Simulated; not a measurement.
# Simulated STM of Ir(100)-c(2x2)-P, top site, part 2 of 3

What would an STM show on Ir(100)-c(2x2)-P, top site at several biases?

Plane-wave DFT, PBE, built-in PAW (the session's first sound run).

So far, work function, upper face (eV): step 2 (relaxation) 4.80.

**3. Images and spectra**

This step: plane-wave DFT, PBE, built-in PAW; Tersoff-Hamann images.

In the Tersoff-Hamann model the current follows the density of the states between the Fermi level and the bias, at the tip's place. That density is a faint tail, so the mesh is dense, empty bands are added and converged tightly, and narrow windows give the spectrum.

Contents of input.yaml:

```yaml
crystal:
  lattice:
    - [3.84, 0.0, 0.0]
    - [0.0, 3.84, 0.0]
    - [0.0, 0.0, 25.2891136787]
  atoms:
    - { symbol: Ir, position: [0.0, 0.5, 0.3361130053] }
    - { symbol: Ir, position: [0.5, 0.0, 0.3361130053] }
    - { symbol: Ir, position: [0.0, 0.0, 0.4120350018] }
    - { symbol: Ir, position: [0.5, 0.5, 0.4120350018] }
    - { symbol: Ir, position: [0.0, 0.5, 0.4895461032] }
    - { symbol: Ir, position: [0.5, 0.0, 0.4895461032] }
    - { symbol: Ir, position: [0.0, 0.0, 0.5659617375] }
    - { symbol: Ir, position: [0.5, 0.5, 0.5640390738] }
    - { symbol: P, position: [0.0, 0.0, 0.6492060316] }
kpoints:
  mp_grid: { grid: [16, 16, 1] }
hamiltonian:
  xc: pbe
scf:
  occupations: { method: fermi_dirac, width: 0.05 }
  convergence: { dr2_threshold: 1.0e-09 }
  n_extra_bands: 20
efield:
  axis: 3
  dipole_correction: true
  ramp_position: 0.97
  ramp_width: 0.06
output:
  band_densities:
    - { e_range: [-0.2, 0] }
    - { e_range: [-0.7, 0] }
    - { e_range: [-1.5, 0] }
    - { e_range: [0, 0.2] }
    - { e_range: [0, 0.7] }
    - { e_range: [0, 1.5] }
    - { e_range: [-2.0, -1.8] }
    - { e_range: [-1.8, -1.6] }
    - { e_range: [-1.6, -1.4] }
    - { e_range: [-1.4, -1.2] }
    - { e_range: [-1.2, -1.0] }
    - { e_range: [-1.0, -0.8] }
    - { e_range: [-0.8, -0.6] }
    - { e_range: [-0.6, -0.4] }
    - { e_range: [-0.4, -0.2] }
    - { e_range: [0.2, 0.4] }
    - { e_range: [0.4, 0.6] }
    - { e_range: [0.6, 0.8] }
    - { e_range: [0.8, 1.0] }
    - { e_range: [1.0, 1.2] }
    - { e_range: [1.2, 1.4] }
    - { e_range: [1.4, 1.6] }
    - { e_range: [1.6, 1.8] }
    - { e_range: [1.8, 2.0] }
  band_residual_tolerance: 0.0001
  dos: { projected: true, e_range: [-5, 4] }
  write_potential: true
  write_density: true
  volumetric_format: npy
```

The run is started by

```
$ dft run input.yaml --threads 4 --pin off --max-ram 6144MiB --backend cpu --events-out ev --progress --plain --runs-dir out
```

Numbers of over 12 decimals in the logs are rounded to 6 here.

The program printed:

```text
[...]
Crystal: 9 atoms, lattice volume = 372.903 Å³
Basis set: ecut = 420 eV, 7301 PW (Γ)
Bands: 91, of which v1, the nominal top of the filled ones, is band 71 counted from 1 (70 counted from 0)
Symmetry: 8 space group operations
[...]
k-points: 45 of 256
[...]
SCF iter   1: F=—  HF=-96233.366929 eV  |F-HF|=—  |Δ(HF+E_count)|=         —  Δρ=9.50e-3  dr2=6.09e0  ethr=1.77e-3  p=0.073 e·Å  D=3.52e-2 V/Å  ΔV_dip=-0.89 eV  dr2_dipole=2.08e0  V_vac-E_F(+/−)=4.40/5.29 eV  ⟨swp⟩=7.8  Hψ=18015  notcnv=0  defer=144
[...]
SCF iter  11: F=-96233.245618 eV  HF=-96233.245618 eV  |F-HF|=4.07e-10  |Δ(HF+E_count)|=   1.73e-9  Δρ=1.65e-7  dr2=2.06e-10  ethr=1.00e-12  p=0.063 e·Å  D=3.05e-2 V/Å  ΔV_dip=-0.77 eV  dr2_dipole=3.69e-14  V_vac-E_F(+/−)=4.80/5.57 eV  ⟨swp⟩=19.3  Hψ=16743  notcnv=0
SCF 1 converged in 11 iterations: F = -96233.245618 eV  dr2 = 2.06e-10
[...]
SCF converged after 11 iterations
Free energy (F): -96233.245618 eV
[...]
Internal energy: -96233.173340 eV  (E = F + TS)
E sigma→0 (E₀):  -96233.209479 eV
Entropy (-TS):   -0.072278 eV (-8.031 meV/atom)
Fermi energy:    4.830877 eV
Dipole field:    D = 0.030525 V/Å  (p = 0.062905 e·Å, saw-weighted, corrected)
Work function:   Φ+ = 4.8019 eV   Φ− = 5.5738 eV
[...]
--- Band table (eV; the first three rows and the last of 45) ---
  k-point 0: bands = [... 67 lower, 5.0265, 5.2875, 5.5254, 5.7711, 5.7711, 5.8521, 6.0874, 6.1242, ... 16 higher]
  k-point 1: bands = [... 67 lower, 5.1319, 5.2261, 5.3064, 5.5422, 5.7147, 5.7948, 5.9302, 5.9943, ... 16 higher]
  k-point 2: bands = [... 67 lower, 4.8710, 5.1660, 5.3546, 5.4344, 5.4891, 5.6188, 5.8364, 5.8784, ... 16 higher]
  k-point 44: bands = [... 67 lower, 4.5131, 4.6617, 4.7908, 5.1684, 5.1684, 5.4343, 5.4343, 5.5390, ... 16 higher]
--- Band densities, each state counted as filled ---
  window                                       electrons  max residual (eV)  cut levels
  e_range: [-0.2, 0]                            2.039062             3.8e-6           0
  e_range: [-0.7, 0]                            7.460938             3.8e-6           0
  e_range: [-1.5, 0]                           15.664062             3.8e-6           0
  e_range: [0, 0.2]                             1.617188             1.9e-5           0
  e_range: [0, 0.7]                             7.695312             3.3e-5           0
  e_range: [0, 1.5]                            15.210938             3.3e-5           0
  e_range: [-2, -1.8]                           2.734375             2.7e-6           0
  e_range: [-1.8, -1.6]                         1.789062             2.7e-6           0
  e_range: [-1.6, -1.4]                         1.929688             2.9e-6           0
  e_range: [-1.4, -1.2]                         2.062500             3.1e-6           0
  e_range: [-1.2, -1]                           1.851562             3.0e-6           0
  e_range: [-1, -0.8]                           1.867188             3.0e-6           0
  e_range: [-0.8, -0.6]                         2.281250             3.1e-6           0
  e_range: [-0.6, -0.4]                         2.304688             3.1e-6           0
  e_range: [-0.4, -0.2]                         2.023438             3.1e-6           0
  e_range: [0.2, 0.4]                           1.968750             2.0e-5           0
  e_range: [0.4, 0.6]                           2.585938             3.1e-5           0
  e_range: [0.6, 0.8]                           2.476562             3.3e-5           0
  e_range: [0.8, 1]                             2.593750             3.0e-5           0
  e_range: [1, 1.2]                             2.218750             2.9e-5           0
  e_range: [1.2, 1.4]                           1.335938             2.9e-5           0
  e_range: [1.4, 1.6]                           1.078125             2.7e-5           0
  e_range: [1.6, 1.8]                           0.562500             1.8e-5           0
  e_range: [1.8, 2]                             0.898438             2.3e-5           0
```

The job ended after 69 s (4 threads of Arm Neoverse V1, shared host; peak memory 1.9 GiB; 4.5 min of CPU time).

Reading the cycles: dr2 is the Hartree energy of the density residual (eV), the measure of convergence; HF is the Harris–Foulkes estimate of the energy, which meets the free energy F at convergence.

Numbers from this step:

- energy at zero smearing: -96233.2095 eV
- work function, upper face: 4.802 eV
- work function, lower face: 5.574 eV
- dipole along the normal: 0.06291 e·Å
- decay constant at -0.2 V: 1.253 Å⁻¹
- decay constant at -0.7 V: 1.246 Å⁻¹
- decay constant at -1.5 V: 1.284 Å⁻¹
- decay constant at +0.2 V: 1.242 Å⁻¹
- decay constant at +0.7 V: 1.233 Å⁻¹
- decay constant at +1.5 V: 1.145 Å⁻¹
- step between the vacuum levels: -0.7719 eV

Tip height over the top atom over a1 and a2. Constant current at the density 2.323e-04 e/Å^3, sample bias +1.5 V.

Ten even steps from '0' (2.83 Å) to '9' (3.04 Å):
```
777889999999999999999998877
778889999999999999999998887
888899999999888899999999888
888999999988888888999999988
999999998887777778889999999
999999988777666677788999999
999999887766555566778899999
999998877655444455677889999
999998776544333344567789999
999988765433222233456788999
999987765432111123456778999
999887654321000012345678899
999887654321000012345678899
999887654321000012345678899
999887654321000012345678899
999987765432111123456778999
999988765433222233456788999
999998776544333344567789999
999998877655444455677889999
999999887766555566778899999
999999988777666677788999999
999999998887777778889999999
888999999988888888999999988
888899999999888899999999888
778889999999999999999998887
777889999999999999999998877
777889999999999999999998877
```
Columns: a1 from 0 to 0.963; rows upwards: a2 from 0 to 0.963.

Tip height over the top atom over a1 and a2. Constant current at the density 1.129e-05 e/Å^3, sample bias -0.2 V.

Values in Å, 12 rows by 16 columns, each cell a mean:
```
3.06 3.06 3.06 3.04 3.03 3.01 3.00 2.99 2.98 2.99 3.00 3.02 3.04 3.05 3.06 3.06
3.06 3.05 3.05 3.04 3.02 3.01 2.99 2.98 2.97 2.98 3.00 3.01 3.03 3.04 3.05 3.05
3.04 3.04 3.03 3.02 3.01 2.99 2.97 2.96 2.96 2.97 2.98 3.00 3.01 3.03 3.03 3.04
3.02 3.02 3.01 3.00 2.99 2.97 2.96 2.95 2.94 2.95 2.96 2.98 2.99 3.01 3.01 3.02
3.00 3.00 2.99 2.98 2.96 2.95 2.94 2.93 2.93 2.93 2.94 2.96 2.97 2.98 2.99 3.00
2.99 2.98 2.98 2.97 2.95 2.94 2.93 2.92 2.92 2.92 2.93 2.95 2.96 2.97 2.98 2.98
2.99 2.99 2.98 2.97 2.96 2.94 2.93 2.92 2.92 2.92 2.94 2.95 2.96 2.98 2.98 2.99
3.01 3.00 3.00 2.99 2.97 2.96 2.94 2.94 2.93 2.94 2.95 2.96 2.98 2.99 3.00 3.01
3.03 3.03 3.02 3.01 3.00 2.98 2.96 2.95 2.95 2.96 2.97 2.99 3.00 3.02 3.02 3.03
3.05 3.05 3.04 3.03 3.01 3.00 2.98 2.97 2.97 2.97 2.99 3.00 3.02 3.03 3.04 3.05
3.06 3.06 3.05 3.04 3.03 3.01 2.99 2.98 2.98 2.99 3.00 3.02 3.03 3.05 3.05 3.06
3.06 3.06 3.06 3.05 3.03 3.02 3.00 2.99 2.98 2.99 3.01 3.02 3.04 3.05 3.06 3.06
```
Columns: a1 from 0 to 0.963; rows upwards: a2 from 0 to 0.963.

Tip height over the top atom over a1 and a2. Constant current at the density 4.668e-05 e/Å^3, sample bias -0.7 V.

Ten even steps from '0' (2.87 Å) to '9' (3.09 Å):
```
999998877665555556677889999
999998877665555556677889999
999988876655544555667888999
999888776655444455667788899
888887766554433445566778888
888877665543333334556677888
877776655433322333455667777
777666554332222223345566677
666665543322111122334556666
666555433221111112233455566
555554332211000011223345555
555544332110000001123344555
555443322110000001122334455
555443322110000001122334455
555544332110000001123344555
555554332211000011223345555
666555433221111112233455566
666665543322111122334556666
777666554332222223345566677
877776655433322333455667777
888877665543333334556677888
888887766554433445566778888
999888776655444455667788899
999988876655544555667888999
999998877665555556677889999
999998877665555556677889999
999998887665555556678889999
```
Columns: a1 from 0 to 0.963; rows upwards: a2 from 0 to 0.963.

Tip height over the top atom over a1 and a2. Constant current at the density 7.715e-05 e/Å^3, sample bias -1.5 V.

Ten even steps from '0' (2.81 Å) to '9' (3.16 Å):
```
999998876654444445667889999
999988776554433445567788999
999888766544333344566788899
998887765544333344556778889
888877665443333334456677888
887776655433222233455667778
777666554332222223345566677
666655543322111122334555666
665554433221111112233445556
555444332211000011223344455
444443322110000001122334444
444333221100000000112233344
443333221100000000112233334
443333221100000000112233334
444333221100000000112233344
444443322110000001122334444
555444332211000011223344455
665554433221111112233445556
666655543322111122334555666
777666554332222223345566677
887776655433222233455667778
888877665443333334456677888
998887765544333344556778889
999888766544333344566788899
999988776554433445567788999
999998876654444445667889999
999998876654444445667889999
```
Columns: a1 from 0 to 0.963; rows upwards: a2 from 0 to 0.963.

Density over a1 and a2. Constant height 4.5 Å over the top atom, sample bias -1.5 V.

Values in units of 1e-6 e/Å³, 12 rows by 16 columns, each cell a mean:
```
1.9 1.9 1.8 1.8 1.7 1.7 1.6 1.6 1.6 1.6 1.6 1.7 1.7 1.8 1.8 1.9
1.8 1.8 1.8 1.7 1.7 1.6 1.6 1.6 1.6 1.6 1.6 1.7 1.7 1.8 1.8 1.8
1.8 1.7 1.7 1.7 1.6 1.6 1.6 1.5 1.5 1.5 1.6 1.6 1.7 1.7 1.7 1.8
1.7 1.7 1.7 1.6 1.6 1.6 1.5 1.5 1.5 1.5 1.5 1.6 1.6 1.6 1.7 1.7
1.6 1.6 1.6 1.6 1.5 1.5 1.5 1.5 1.5 1.5 1.5 1.5 1.6 1.6 1.6 1.6
1.6 1.6 1.6 1.5 1.5 1.5 1.5 1.5 1.4 1.5 1.5 1.5 1.5 1.6 1.6 1.6
1.6 1.6 1.6 1.6 1.5 1.5 1.5 1.5 1.5 1.5 1.5 1.5 1.5 1.6 1.6 1.6
1.7 1.6 1.6 1.6 1.6 1.5 1.5 1.5 1.5 1.5 1.5 1.5 1.6 1.6 1.6 1.6
1.7 1.7 1.7 1.6 1.6 1.6 1.5 1.5 1.5 1.5 1.6 1.6 1.6 1.7 1.7 1.7
1.8 1.8 1.8 1.7 1.7 1.6 1.6 1.6 1.6 1.6 1.6 1.6 1.7 1.7 1.8 1.8
1.8 1.8 1.8 1.8 1.7 1.7 1.6 1.6 1.6 1.6 1.6 1.7 1.7 1.8 1.8 1.8
1.9 1.9 1.8 1.8 1.7 1.7 1.6 1.6 1.6 1.6 1.6 1.7 1.7 1.8 1.8 1.9
```
Columns: a1 from 0 to 0.963; rows upwards: a2 from 0 to 0.963.

The local density of states 4 A over the top atom by energy, zero at the Fermi level; values in e/(Å³ eV):

| energy (eV) | mean over the cell | over P (atom 9) |
| --- | --- | --- |
| -1.90 | 2.9e-6 | 5.6e-6 |
| -1.70 | 1.7e-6 | 4.0e-6 |
| -1.50 | 1.5e-6 | 3.1e-6 |
| -1.30 | 2.3e-6 | 4.1e-6 |
| -1.10 | 2.1e-6 | 3.5e-6 |
| -0.90 | 2.9e-6 | 4.3e-6 |
| -0.70 | 3.5e-6 | 3.3e-6 |
| -0.50 | 7.9e-6 | 9.5e-6 |
| -0.30 | 5.3e-6 | 5.7e-6 |
| -0.10 | 4.6e-6 | 4.7e-6 |
| 0.10 | 4.5e-6 | 3.4e-6 |
| 0.30 | 6.8e-6 | 5.9e-6 |
| 0.50 | 1.5e-5 | 1.1e-5 |
| 0.70 | 9.7e-6 | 8.4e-6 |
| 0.90 | 2.8e-5 | 2.5e-5 |
| 1.10 | 2.7e-5 | 2.9e-5 |
| 1.30 | 1.5e-5 | 1.7e-5 |
| 1.50 | 1.9e-5 | 2.4e-5 |
| 1.70 | 8.2e-6 | 1.2e-5 |
| 1.90 | 3.9e-5 | 5.4e-5 |

States from 0 to 0.7 eV. Planar mean of the window's density against height over the top atom:

| height over the top atom (Å) | planar mean of the window's density (e/Å³) |
| --- | --- |
| 1.50 | 0.00340 |
| 1.75 | 0.00181 |
| 2.00 | 9.6e-4 |
| 2.25 | 5.1e-4 |
| 2.50 | 2.7e-4 |
| 2.75 | 1.5e-4 |
| 3.00 | 7.8e-5 |
| 3.25 | 4.2e-5 |
| 3.50 | 2.2e-5 |
| 3.75 | 1.2e-5 |
| 4.00 | 6.5e-6 |
| 4.25 | 3.5e-6 |
| 4.50 | 1.9e-6 |
| 4.75 | 1.0e-6 |
| 5.00 | 5.7e-7 |
| 5.25 | 3.1e-7 |
| 5.50 | 1.7e-7 |
| 5.75 | 9.5e-8 |
| 6.00 | 5.3e-8 |
| 6.25 | 2.9e-8 |
| 6.50 | 1.6e-8 |
| 6.75 | 9.3e-9 |
| 7.00 | 5.3e-9 |

Projected DOS per atom over height of the atomic layer and energy from the Fermi level. Layers: Ir2 Ir2 Ir2 Ir2 P from below.

Ten even steps from '_' (0.11 states/eV) to '@' (2.08 states/eV), each cell a mean:
```
__________
__________
__________
__________
__________
..____..--
::--::--**
++****++**
****##++**
**==--==::
%%==--++::
%%++--++::
**--==++::
##======..
@@++++++::
%%----++==
==::--==::
%%@@@@@@==
++**##**--
====++++--
==++==##..
--==--++..
```
Columns: height of the atomic layer (Å) from 8.5 to 16.4 (not evenly spaced); rows upwards: energy from the Fermi level (eV) from -4.97 to 3.92.

Band density in the ca plane at fractional y = 0.000, with atoms of Ir and P within 0.2 Å of it.

Values in units of 1e-2 Å⁻³, 6 rows by 16 columns, each cell a mean:
```
0.3 0.3 2.5 5.6 1.3 0.2 2.7 5.1 0.5 0.8 0.3 0.0 0.0 0.0 0.0 0.0
1.9 4.0 0.9 1.6 1.0 1.9 0.9 1.5 0.3 0.6 0.2 0.0 0.0 0.0 0.0 0.0
5.6 9.9 3.2 0.1 2.9 4.8 0.9 0.1 0.1 0.2 0.1 0.0 0.0 0.0 0.0 0.0
4.6 8.8 2.3 0.2 2.2 4.0 0.7 0.2 0.1 0.3 0.1 0.0 0.0 0.0 0.0 0.0
1.1 2.0 0.9 2.9 0.8 1.0 1.6 2.9 0.4 0.8 0.2 0.0 0.0 0.0 0.0 0.0
0.2 0.2 3.7 6.3 1.7 0.2 2.2 4.7 0.5 0.5 0.3 0.0 0.0 0.0 0.0 0.0
```
Columns run along c (16.0 Å, from fractional 0.29 to 0.92 of the cell), rows up along a (3.8 Å). Atoms in or near the plane, at fractional coordinates: Ir at (0.34, 0.50), Ir at (0.41, 0.00), Ir at (0.49, 0.50), Ir at (0.57, 0.00), P at (0.65, 0.00).

Band density in the ca plane at fractional y = 0.000, with atoms of Ir and P within 0.2 Å of it.

Ten steps, logarithmic in the rise over the least value, from '0' (0.00 Å⁻³) to '9' (0.44 Å⁻³), each cell a mean:
```
22322368888742123578863333442100000000000000
34454346887533333578863345542100000000000000
45787633554345654345542234432100000000000000
57899862222367776322221122221000000000000000
68999973001478787411111112111000000000000000
68999973112478777411111112211000000000000000
56899742333357765334332233321000000000000000
34566434675434443467653345432100000000000000
23333357887642223578863344542100000000000000
22222368888742122467763321332100000000000000
```
Columns run along c (16.0 Å, from fractional 0.29 to 0.92 of the cell), rows up along a (3.8 Å). Atoms in or near the plane, at fractional coordinates: Ir at (0.34, 0.50), Ir at (0.41, 0.00), Ir at (0.49, 0.50), Ir at (0.57, 0.00), P at (0.65, 0.00).

Band density in the ca plane at fractional y = 0.000, with atoms of Ir and P within 0.2 Å of it.

Ten steps, logarithmic in the rise over the least value, from '0' (0.00 × 1e-1 Å⁻³) to '9' (8.86 × 1e-1 Å⁻³), each cell a mean:
```
22332368888742122468863343443100000000000000
34454346886533333478863345542100000000000000
45677543554346664345543334332100000000000000
57899863222467876422221122211000000000000000
68999974102588888511111111110000000000000000
68999973112578887421111112111000000000000000
46798743343457775334432233321000000000000000
34566435675434544467753344432100000000000000
23333357887632223478863444443100000000000000
22222369889742122457753331343100000000000000
```
Columns run along c (16.0 Å, from fractional 0.29 to 0.92 of the cell), rows up along a (3.8 Å). Atoms in or near the plane, at fractional coordinates: Ir at (0.34, 0.50), Ir at (0.41, 0.00), Ir at (0.49, 0.50), Ir at (0.57, 0.00), P at (0.65, 0.00).

By hand: a state at energy E under a flat barrier decays with κ = 0.512 √(barrier in eV) Å⁻¹. For the window at +0.2 V the mean barrier is 4.80 − (+0.10) = 4.70 eV, so κ = 1.11 Å⁻¹ for states at the zone centre; the fit gives 1.24 Å⁻¹. It is larger, as for states with momentum along the surface, which decay faster.

Over the biases and setpoints the corrugation runs from 0.011 to 0.35 Å.

[end of part 2 of 3]

[Logs are printed without paths, hosts, clocks, repeated set-up lines and the standing remarks that a program may print on its own settings, such as how far it seeks lower states.]

[Hosts, paths, dates, database ids (printed as entryN), source tags and the programs' standing remarks are cut or masked in the printed files.]
